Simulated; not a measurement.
# InGaP2 (zincblende [001] superlattice) (Pmm2): the gap up the ladder of methods

Wanted: a ladder of band gaps for InGaP2 (zincblende [001] superlattice) (Pmm2), from density functionals to G0W0.

Program: an electronic-structure code. Level of theory: density functionals, hybrids and G0W0, plane waves, PAW. Results are calculated unless marked as measured.

The structure was built from a prototype and need not be the compound's stable phase.

### Step 1. The structure

Symmetry: P-4m2, No. 115, tetragonal system. Conventional cell: a = 3.993 Å, b = 3.993 Å, c = 11.367 Å, α = 90.00°, β = 90.00°, γ = 90.00°. Ga has 4 P at 2.38 to 2.39 Å nearest. Nearest to P lie 4 Ga at 2.39 Å. Nearest to P lie 2 Ga at 2.38 Å and 2 In at 2.52 Å. Nearest to In lie 4 P at 2.52 Å. Nearest to P lie 4 In at 2.52 Å. It derives from GaP. Farther neighbours are not listed. That group holds within 0.01 Å; judged at 0.001 Å it is Pmm2 (No. 25).

The structure was relaxed with PBEsol. The runs that relaxed it are not among those shown.

The logs state that the PAW files were generated under PBE.

### Step 2. PBEsol on the 6×6×2 mesh

Levels along a band path and on the mesh show where this functional puts the band edges.

This step: DFT, PBEsol, plane waves, PAW; PAW set soft_1.

input.yaml reads:

```yaml
crystal:
  lattice:
    - [3.9921846874, 0.0, 0.0]
    - [0.0, 3.9946131011, 0.0]
    - [0.0, 0.0, 11.367118017]
  atoms:
    - { symbol: Ga, position: [0.0, 0.0, 0.0584875526] }
    - { symbol: P, position: [0.5, 0.0, 0.1740143415] }
    - { symbol: Ga, position: [0.5, 0.5, 0.2893808615] }
    - { symbol: P, position: [0.0, 0.5, 0.4037060052] }
    - { symbol: In, position: [0.0, 0.0, 0.5392547433] }
    - { symbol: P, position: [0.5, 0.0, 0.673910065] }
    - { symbol: In, position: [0.5, 0.5, 0.8083718985] }
    - { symbol: P, position: [0.0, 0.5, 0.9441462251] }
kpoints:
  mp_grid: { grid: [6, 6, 2] }
  band_path:
    path:
      - [[0.0, 0.0, 0.0], [0.5, 0.0, 0.0], [0.5, 0.5, 0.0], [0.0, 0.5, 0.0], [0.0, 0.0, 0.0], [0.0, 0.0, 0.5], [0.5, 0.0, 0.5], [0.5, 0.5, 0.5], [0.0, 0.5, 0.5], [0.0, 0.0, 0.5]]
      - [[0.5, 0.0, 0.0], [0.5, 0.0, 0.5]]
      - [[0.0, 0.5, 0.0], [0.0, 0.5, 0.5]]
      - [[0.5, 0.5, 0.0], [0.5, 0.5, 0.5]]
    npoints: 10
hamiltonian:
  xc: pbesol
  pseudopotentials: { kind: paw, paw: { folder: soft_1 }, xc_functional: pbe }
scf:
  occupations: { method: fermi_dirac, width: 0.02 }
  n_extra_bands: 6
output:
  eigenvalues: true
  write_density: true
  write_potential: true
  elf: true
  volumetric_format: npy
```

Started as:

```sh
$ dft run input.yaml --threads 4 --pin off --max-ram 17510MiB --backend cpu --events-out ev --progress --plain --runs-dir out
```

Numbers of over 12 decimals in the logs are rounded to 6 here.

The log of the run:

```text
scf.n_extra_bands = 6 over 36 filled bands (N_el = 72.0): the run solves 42 bands
Engine: dft, aarch64-unknown-linux-gnu
Pseudopotentials: kind: paw
Pseudopotential: Ga, paw, valence charge 13, recommended cutoff 420 eV (normal), soft_1/Ga.paw
Pseudopotential: P, paw, valence charge 5, recommended cutoff 420 eV (normal), soft_1/P.paw
Pseudopotential: In, paw, valence charge 13, recommended cutoff 420 eV (normal), soft_1/In.paw
Functional definition: PBEsol
  exchange = pbesol_x
  correlation = pbesol_c
Crystal: 8 atoms, lattice volume = 181.274 Å³
Basis set: ecut = 420 eV, 3549 PW (Γ)
Bands: 42, of which v1, the nominal top of the filled ones, is band 36 counted from 1 (35 counted from 0)
Symmetry: 4 space group operations
Space group: Pmm2 (ITA 25), of the structure as read, at distance tolerance 5.7e-5 Å
k-points: 32 of 72
Non-local potential: Ga, projectors of the file, l = 0: 2, l = 1: 2, l = 2: 3, l = 3: 1
Non-local potential: P, projectors of the file, l = 0: 2, l = 1: 2, l = 2: 1
Non-local potential: In, projectors of the file, l = 0: 2, l = 1: 2, l = 2: 2, l = 3: 1
PAW form: soft (Blöchl's): semilocal exchange-correlation on the pseudo side does not see the compensation charge
PAW frozen core: Ga, regenerated for the run's functional, and the local potential with it (the file was generated under x = pbe(κ = 0.804, μ = 0.219515), c = pbe(β = 0.066725))
PAW frozen core: P, regenerated for the run's functional, and the local potential with it (the file was generated under x = pbe(κ = 0.804, μ = 0.219515), c = pbe(β = 0.066725))
PAW frozen core: In, regenerated for the run's functional, and the local potential with it (the file was generated under x = pbe(κ = 0.804, μ = 0.219515), c = pbe(β = 0.066725))
PAW one-centre angular grid: Ga, 590 points (default); XC on 64 Gauss nodes
PAW one-centre angular grid: P, 110 points (default); XC on 64 Gauss nodes
PAW one-centre angular grid: In, 590 points (default); XC on 64 Gauss nodes
Initial density: superposition of atomic densities (chi_scale 0.1, normalization cell, long waves kept (reshape's long-wave potential 0.17 eV rms))
Initial wavefunctions: pseudopotential atomic-orbital guess
Functional: x = pbesol(κ = 0.804, μ = 0.123457), c = pbesol(β = 0.046)
SCF iter   1: F=—  HF=-21500.520590 eV  |F-HF|=—  |Δ(HF+E_count)|=         —  Δρ=3.83e-2  dr2=2.87e0  ethr=3.10e-3  ⟨swp⟩=9.1  Hψ=6181  notcnv=0
preconditioner: auto → Resta (q_TF=auto, 2.339 Å⁻¹)  ε∞=4.3  [insulator: Δε(μ)=1.183 eV  Ē_g=12.922 eV  σ=0.020 eV  W_gap=1.00  n_scr=48 (ndim 8)  ℏωp=23.4 eV  f_vac=0.000  D(μ)=0.00/eV (n_scr^D=0)  ε∞_Penn≈4.3]
SCF iter   2: F=—  HF=-21499.892928 eV  |F-HF|=—  |Δ(HF+E_count)|=   6.28e-1  Δρ=2.18e-2  dr2=6.96e-1  ethr=3.10e-3  ⟨swp⟩=2.4  Hψ=2048  notcnv=0  defer=55
SCF iter   3: F=—  HF=-21499.787753 eV  |F-HF|=—  |Δ(HF+E_count)|=   1.05e-1  Δρ=5.03e-3  dr2=4.94e-2  ethr=9.66e-4  ⟨swp⟩=2.3  Hψ=2594  notcnv=0  defer=55
SCF iter   4: F=—  HF=-21499.763716 eV  |F-HF|=—  |Δ(HF+E_count)|=   2.40e-2  Δρ=2.21e-3  dr2=1.09e-2  ethr=6.86e-5  ⟨swp⟩=3.0  Hψ=2711  notcnv=0  defer=55
SCF iter   5: F=—  HF=-21499.762553 eV  |F-HF|=—  |Δ(HF+E_count)|=   1.16e-3  Δρ=7.67e-4  dr2=1.44e-3  ethr=1.51e-5  ⟨swp⟩=2.0  Hψ=2578  notcnv=0  defer=55
SCF iter   6: F=—  HF=-21499.763754 eV  |F-HF|=—  |Δ(HF+E_count)|=   1.20e-3  Δρ=2.41e-4  dr2=1.25e-4  ethr=2.00e-6  ⟨swp⟩=3.0  Hψ=2561  notcnv=0  defer=55
SCF iter   7: F=—  HF=-21499.763815 eV  |F-HF|=—  |Δ(HF+E_count)|=   6.15e-5  Δρ=4.42e-5  dr2=6.64e-6  ethr=1.73e-7  ⟨swp⟩=2.0  Hψ=2117  notcnv=0  defer=55
SCF iter   8: F=—  HF=-21499.763817 eV  |F-HF|=—  |Δ(HF+E_count)|=   1.19e-6  Δρ=1.67e-5  dr2=8.84e-7  ethr=9.22e-9  ⟨swp⟩=3.1  Hψ=2554  notcnv=0  defer=55
SCF iter   9: F=-21499.763817 eV  HF=-21499.763817 eV  |F-HF|=7.44e-8  |Δ(HF+E_count)|=   7.49e-7  Δρ=5.11e-6  dr2=4.10e-8  ethr=1.39e-10  ⟨swp⟩=10.1  Hψ=5165  notcnv=0
SCF 1 converged in 9 iterations: F = -21499.763817 eV  dr2 = 4.10e-8
[...]
NSCF: frozen V_eff on 124 k-points
SCF converged after 9 iterations
Free energy (F): -21499.763817 eV
Harris-Foulkes:  -21499.763817 eV  (|F-HF|=7.44e-8)
Internal energy: -21499.763817 eV  (E = F + TS)
E sigma→0 (E₀):  -21499.763817 eV
Fermi energy:    7.528771 eV
--- Per-component energies (eV) ---
  E_band       = -226.002561
  E_kinetic    = 936.586943
  E_local      = -6104.993080  (includes V_loc(G=0)·N_el)
  E_nonlocal   = 603.649191
  E_hartree    = 3138.454968
  E_xc         = -696.892690
  E_vxc        = -534.769752  (∫ρ·V_xc dr)
  E_paw        = -14355.416323  (= ΣΔE_a)
  E_vpaw       = -1403.382380  (= ΣTr[D̂ρ^β])
  E_aug_tail   = -0.000138  (compensation charges beyond the density's cutoff)
  E_ewald      = -5023.534839
  E_core_change = 2.382150  (= ΣΔE_core)
  E_smearing   = -0.000000  (= −TS)
  E_closure    = -0.000000  (closes the sum)
  Σ components = -21499.763817   (vs F -21499.763817, Δ=0.00e0)
--- Band table (eV; the first three rows and the last of 32) ---
  k-point 0: bands = [... 32 lower, 5.5864, 6.9083, 7.0395, 7.0459, 8.0004, 8.4333, 8.5285, 9.3939, ... 2 higher]
  k-point 1: bands = [... 32 lower, 6.2638, 6.2681, 6.6154, 6.6242, 8.4083, 8.4452, 9.2871, 9.5090, ... 2 higher]
  k-point 2: bands = [... 32 lower, 5.4967, 5.7084, 6.3863, 6.9471, 8.7381, 9.0669, 9.5494, 9.8939, ... 2 higher]
  k-point 31: bands = [... 32 lower, 4.1731, 4.1827, 4.2062, 4.2069, 9.4816, 9.5565, 9.5999, 9.6988, ... 2 higher]
```

Run time: 36 s. Hardware: 4 threads of Arm Neoverse N1, shared host; peak memory 0.83 GiB; 2.4 min of CPU time.

Numbers from this step:

```
filled bands         : 36
gap                  : 0.9545 eV
valence top at       : Γ
conduction bottom at : Γ
least direct gap     : 0.9545 eV
```

Over mesh and path the gap is 0.955 eV, direct, at k = Γ.

### Step 3. PBEsol+SOC on the 6×6×2 mesh

This run has two-component orbitals with spin-orbit coupling.

This step: DFT, PBEsol with spin-orbit coupling, plane waves, PAW; PAW set soft_1.

input.yaml, the sections that differ from step 2:

```yaml
kpoints:
  mp_grid: { grid: [6, 6, 2] }
  band_path:
    path:
      - [0.0, 0.0, 0.0]
      - [0.5, 0.0, 0.0]
      - [0.5, 0.5, 0.0]
      - [0.0, 0.5, 0.0]
      - [0.0, 0.0, 0.5]
      - [0.5, 0.0, 0.5]
      - [0.5, 0.5, 0.5]
      - [0.0, 0.5, 0.5]
    npoints: 1
hamiltonian:
  xc: pbesol
  pseudopotentials: { kind: paw_fr, paw: { folder: soft_1 }, xc_functional: pbe }
scf:
  occupations: { method: fermi_dirac, width: 0.02 }
  n_extra_bands: 12
magnetization:
  noncollinear: true
  spin_orbit: true
# crystal, output: as in step 2
```

The log of the run:

```text
[...]
non-collinear run that drives no moment, with spin-orbit: no starting moment large enough to seed its density (crystal.atoms[].spin), no starting occupations that ask for one, no magnetisation constraint and no magnetic field, so the semilocal B_xc is pinned to zero
Crystal: 8 atoms, lattice volume = 181.274 Å³
Basis set: ecut = 420 eV, 3549 PW (Γ)
Bands: 84, of which v1, the nominal top of the filled ones, is band 72 counted from 1 (71 counted from 0)
Symmetry: 4 space group operations + 4 with time reversal
[...]
k-points: 32 of 72
Projection manifold: j_resolved (fully-relativistic pseudo-atomic orbitals)
[...]
SCF iter   1: F=—  HF=-21504.430115 eV  |F-HF|=—  |Δ(HF+E_count)|=         —  Δρ=3.81e-2  dr2=2.82e0  dr2_m=0.00e0 (ungated)  ethr=3.10e-3  |M|=0.00e0 ∫|m|=0.00e0 μB  |m|>n=0.0e0 m-floor=0.0e0 τ_xc=0.0e0  β_m=0.30  ⟨swp⟩=8.0  Hψ=13467  notcnv=0
[...]
site 2: m = (+0.0000, +0.0000, +0.0000) μB, |m| = 0.0000 μB  (R = 0.98 Å)
  site 3: m = (+0.0000, +0.0000, +0.0000) μB, |m| = 0.0000 μB  (R = 0.98 Å)
  site 4: m = (+0.0000, +0.0000, +0.0000) μB, |m| = 0.0000 μB  (R = 1.04 Å)
  site 5: m = (+0.0000, +0.0000, +0.0000) μB, |m| = 0.0000 μB  (R = 1.04 Å)
  site 6: m = (+0.0000, +0.0000, +0.0000) μB, |m| = 0.0000 μB  (R = 1.04 Å)
  site 7: m = (+0.0000, +0.0000, +0.0000) μB, |m| = 0.0000 μB  (R = 0.98 Å)
Free energy (F): -21503.684006 eV
[...]
Internal energy: -21503.684006 eV  (E = F + TS)
E sigma→0 (E₀):  -21503.684006 eV
Fermi energy:    7.537762 eV
[...]
--- Band table (eV; the first three rows and the last of 32) ---
  k-point 0: bands = [... 68 lower, 7.0271, 7.0271, 7.0728, 7.0728, 8.0007, 8.0007, 8.4324, 8.4324, ... 8 higher]
  k-point 1: bands = [... 68 lower, 6.5844, 6.5844, 6.6477, 6.6477, 8.4068, 8.4068, 8.4437, 8.4437, ... 8 higher]
  k-point 2: bands = [... 68 lower, 6.3518, 6.4094, 6.9423, 6.9509, 8.7349, 8.7386, 9.0618, 9.0685, ... 8 higher]
  k-point 31: bands = [... 68 lower, 4.2286, 4.2286, 4.2348, 4.2348, 9.4795, 9.4795, 9.5402, 9.5402, ... 8 higher]
[key lines of the parts left out:]
SCF converged after 9 iterations
Magnetization: |M| = 0.0000 μB,  M = (+0.0000, +0.0000, +0.0000) μB
```

Wall time 94 s (4 threads); peak memory 1.8 GiB; 6.1 min of CPU time.

Numbers from this step:

| Property | Result |
| --- | --- |
| gap | 0.9280 eV |
| valence top at | Γ |
| conduction bottom at | Γ |
| least direct gap | 0.9280 eV |

Over mesh and listed points the gap is 0.928 eV, direct, at k = Γ. PBEsol+SOC against PBEsol: 0.928 − 0.955 = −0.027 eV, with the same mesh, set of files (read in its fully relativistic form for the spin-orbit run) and cutoff, and both edges at the same k points. The spin-orbit run sees mesh and listed points alone, so its gap is an upper bound: the coupling can move an edge off these points, the more so as this crystal has no centre of inversion, and the change over the zone, its sign included where it is small, is not known.

### Step 4. HSE06 on the 4×4×2 mesh

HSE06 mixes in a quarter of exact exchange at short range.

This step: DFT, HSE06, plane waves, PAW; PAW set soft_1.

Changes to input.yaml since step 3:

```diff
@@ -15,3 +15,3 @@
 kpoints:
-  mp_grid: { grid: [6, 6, 2] }
+  mp_grid: { grid: [4, 4, 2] }
   band_path:
@@ -28,10 +28,7 @@
 hamiltonian:
-  xc: pbesol
-  pseudopotentials: { kind: paw_fr, paw: { folder: soft_1 }, xc_functional: pbe }
+  xc: hse06
+  pseudopotentials: { kind: paw, paw: { folder: soft_1 } }
 scf:
-  occupations: { method: fermi_dirac, width: 0.02 }
-  n_extra_bands: 12
-magnetization:
-  noncollinear: true
-  spin_orbit: true
+  occupations: { method: fixed }
+  n_extra_bands: 6
 output:
```

The log of the run:

```text
[...]
davidson cushion auto → on  (no smearing: the cushion is to keep the highest requested band from converging to the state above it; pin scf.eigensolver.cushion to override)
Crystal: 8 atoms, lattice volume = 181.274 Å³
Basis set: ecut = 420 eV, 3549 PW (Γ)
Bands: 42, of which v1, the nominal top of the filled ones, is band 36 counted from 1 (35 counted from 0)
Symmetry: 4 space group operations
[...]
k-points: 18 of 32
[...]
Fermi energy:    6.720039 eV
[...]
--- Band table (eV; the first three rows and the last of 18) ---
  k-point 0: bands = [... 32 lower, 5.1537, 6.6024, 6.7133, 6.7200, 8.6295, 8.8939, 9.0482, 9.9089, ... 2 higher]
  k-point 1: bands = [... 32 lower, 5.8924, 5.8966, 6.2738, 6.2832, 8.8883, 8.9452, 9.8089, 10.1203, ... 2 higher]
  k-point 2: bands = [... 32 lower, 5.1464, 5.4243, 5.4706, 6.4705, 9.4105, 9.8698, 10.1828, 10.4159, ... 2 higher]
  k-point 17: bands = [... 32 lower, 3.6711, 3.6724, 3.6731, 3.6738, 9.9301, 10.0270, 10.0718, 10.1948, ... 2 higher]
[key lines of the parts left out:]
Free energy (F): -21798.035095 eV
```

It took 3.2 min on 4 threads; peak memory 3.7 GiB.

This step gave:

| Property | Result |
| --- | --- |
| gap | 1.909 eV |
| valence top at | Γ |
| conduction bottom at | Γ |
| least direct gap | 1.909 eV |
| exact-exchange fraction | 0.25 |

Over mesh and listed points the gap is 1.909 eV, direct, at k = Γ. HSE06 against PBEsol: 1.909 − 0.955 = +0.954 eV. The runs also differ in mesh (6×6×2 and 4×4×2), so how much of this comes from the functional alone is not known.

### Step 5. G0W0@PBEsol, 4×4×2 mesh, 351 empty bands, screening to 90 eV, PAW set soft_1 files

G0W0 replaces the xc potential by a self-energy built once from the orbitals of the start. Levels are corrected in the window of bands that the input names, at points of the mesh.

This step: G0W0 on PBEsol, plane waves, PAW; PAW set soft_1.

input.yaml reads:

```yaml
crystal:
  lattice:
    - [3.9921846874, 0.0, 0.0]
    - [0.0, 3.9946131011, 0.0]
    - [0.0, 0.0, 11.367118017]
  atoms:
    - { symbol: Ga, position: [0.0, 0.0, 0.0584875526] }
    - { symbol: P, position: [0.5, 0.0, 0.1740143415] }
    - { symbol: Ga, position: [0.5, 0.5, 0.2893808615] }
    - { symbol: P, position: [0.0, 0.5, 0.4037060052] }
    - { symbol: In, position: [0.0, 0.0, 0.5392547433] }
    - { symbol: P, position: [0.5, 0.0, 0.673910065] }
    - { symbol: In, position: [0.5, 0.5, 0.8083718985] }
    - { symbol: P, position: [0.0, 0.5, 0.9441462251] }
kpoints:
  mp_grid: { grid: [4, 4, 2] }
hamiltonian:
  xc: pbesol
  pseudopotentials: { kind: paw, paw: { folder: soft_1 }, xc_functional: pbe }
scf:
  occupations: { method: fixed }
gw:
  n_empty_bands: 351
  ecut_chi: 90.0
  qp_bands: [v2, c2]
  qp_kpoints: band_edges
  screening: { model: contour_deformation }
```

The log of the run:

```text
[...]
Crystal: 8 atoms, lattice volume = 181.274 Å³
Basis set: ecut = 420 eV, 3549 PW (Γ)
Bands: 44, of which v1, the nominal top of the filled ones, is band 36 counted from 1 (35 counted from 0)
Symmetry: 4 space group operations
[...]
k-points: 18 of 32
[...]
1    38      8.4530    -7.7227    -3.7996   -11.7776  0.7688     8.7100     8.7083  root
[...]
16    35      4.4961   -15.6424     2.2132   -13.0160  0.7254     4.0765     4.0831  root
    16    36      4.4961   -15.6424     2.2132   -13.0160  0.7254     4.0765     4.0831  root
    16    37      8.5587    -6.7733    -3.6724   -10.5637  0.7801     8.6771     8.6768  root
    16    38      8.5636    -6.7705    -3.6687   -10.5574  0.7803     8.6822     8.6819  root
[key lines of the parts left out:]
SCF converged after 9 iterations
Free energy (F): -21499.604028 eV
Fermi energy:    7.061808 eV
```

The job ended after 9 min (4 threads; peak memory 2.6 GiB; 34 min of CPU time).

This step gave:

```yaml
bands_summed: 387
rpa_eps_infinity_on_this_mesh_eigenvalues: 15.96, 19.81, 19.89
plane_waves_in_the_screening_matrix: 349
g0w0_gap_over_the_corrected_points: 1.677 eV
k_of_the_valence_top: 0, 0, 0
k_of_the_conduction_bottom: 0, 0, 0
starting_gap_on_the_mesh: 0.9482 eV
z_at_the_valence_top: 0.7495
z_at_the_conduction_bottom: 0.7672
least_direct_g0w0_gap_over_the_corrected_points: 1.677 eV
```

Over 10 of 18 irreducible mesh points the G0W0 gap is 1.677 eV, direct, at k = Γ. The PBEsol gap of this run on the mesh is 0.948 eV. The two states that bound the G0W0 gap lie that far apart at the start, so the correction of the gap is 1.677 − 0.948 = +0.729 eV.

### Step 6. All levels together

Each gap is the least one over the points named; times are wall times on shared hosts, not benchmarks. A G0W0 time includes the run's own self-consistent start. Runs with listed points see these and the mesh alone, so an edge that moves elsewhere is missed. Rows marked * are further runs, not shown as steps, whose inputs differ from the G0W0 step on the same start in the columns given; solver thresholds can differ too. Rows marked ? have an edge level that the program doubts.

| level | mesh | files, cutoff | bands summed, screening | points | gap (eV) | valence top | conduction bottom | least direct gap (eV) | time |
| --- | --- | --- | --- | --- | --- | --- | --- | --- | --- |
| PBEsol | 6×6×2 | soft_1 PAW, 420 eV | - | mesh and path | 0.955 | Γ | Γ | 0.955 | 36 s |
| PBEsol+SOC | 6×6×2 | soft_1 PAW, 420 eV | - | mesh and listed points | 0.928 | Γ | Γ | 0.928 | 94 s |
| HSE06 | 4×4×2 | soft_1 PAW, 420 eV | - | mesh and listed points | 1.909 | Γ | Γ | 1.909 | 3.2 min |
| G0W0@PBEsol*? | 4×4×2 | soft_1 PAW, 420 eV | 124, 36 eV | 10 of 18 irreducible mesh points | 1.625 | Γ | Γ | 1.625 | 89 s |
| G0W0@PBEsol | 4×4×2 | soft_1 PAW, 420 eV | 387, 90 eV | 10 of 18 irreducible mesh points | 1.677 | Γ | Γ | 1.677 | 9 min |

### Step 7. Results

- PBEsol, over mesh and path: 0.955 eV
- PBEsol+SOC, over mesh and listed points: 0.928 eV
- HSE06, over mesh and listed points: 1.909 eV
- G0W0@PBEsol (387 bands, 4×4×2), over 10 of 18 irreducible mesh points: 1.677 eV
- known limits: finite bands, screening cutoff and k mesh; no spin-orbit coupling in G0W0; d shells not analysed; screening cutoff under 40 eV in some runs

What this shows: The rows run from 0.928 eV (PBEsol+SOC) to 1.909 eV (HSE06). They differ in mesh, bands and screening cutoff of G0W0 and the points over which the gap was sought as well as in level, so only pairs that share these are like for like. PBEsol+SOC against PBEsol: 0.928 − 0.955 = −0.027 eV, with the same mesh, set of files (read in its fully relativistic form for the spin-orbit run) and cutoff, and both edges at the same k points. The spin-orbit run sees mesh and listed points alone, so its gap is an upper bound: the coupling can move an edge off these points, the more so as this crystal has no centre of inversion, and the change over the zone, its sign included where it is small, is not known. G0W0@PBEsol (387 bands, 4×4×2) moves the gap of its own start on the mesh by 1.677 − 0.948 = +0.729 eV, between the same two levels. Both edges that PBEsol shows over mesh and path lie at k points where levels were corrected. Levels at other points were not corrected, so a lower G0W0 gap elsewhere in the zone is not ruled out. What spin-orbit coupling does to the G0W0 levels was not computed, so no sum with the G0W0 gap is formed. For G0W0@PBEsol: from 124 bands and 36 eV to 387 bands and 90 eV the gap moves by 1.677 − 1.625 = +0.052 eV; bands and screening cutoff rise together, so their parts are not told apart. Two runs can't test a law of convergence, so the limit is not known. The G0W0 runs are scalar-relativistic. One-shot GW is known to converge slowly in bands for compounds with shallow d shells. The cell holds Ga and In; the filling of the d shell and its place against the gap were not analysed here. No pair of G0W0 runs that differ in the mesh alone is shown (4×4×2 is a supercell whose nearest images lie 16 Å apart), so the error from the mesh is not known here. G0W0 is shown with one set of atomic data (soft_1 PAW), so the error from the files is not known here. A screening cutoff under 40 eV is crude: G0W0@PBEsol with 124 bands at 36 eV.

[Paths, hosts, dates, memory and timing lines, banners, echoed tables and standing remarks are left out of the program output.]

[Logs are printed without paths, hosts, clocks, repeated set-up lines and the standing remarks that a program may print on its own settings, such as how far it seeks lower states.]

[Runs of the session that timed out or met a known fault of the program may be left out.]

[Cells called generated may have been cut or substituted from an entry of the Crystallography Open Database or the Materials Project.]

[Hosts, paths, dates, database ids (printed as entryN), source tags and the programs' standing remarks are cut or masked in the printed files.]

[Where an RPA ε∞ is given, it is that of the G0W0 mesh and is not shown converged in it. Names of k-points follow the symmetry that the program found, which can be lower than the space group named. Band edges on a path are those of the sampled points; other points can move an edge, and change direct to indirect where valleys lie close.]

[Hybrid gaps are those of their k-mesh and are not shown converged in it.]
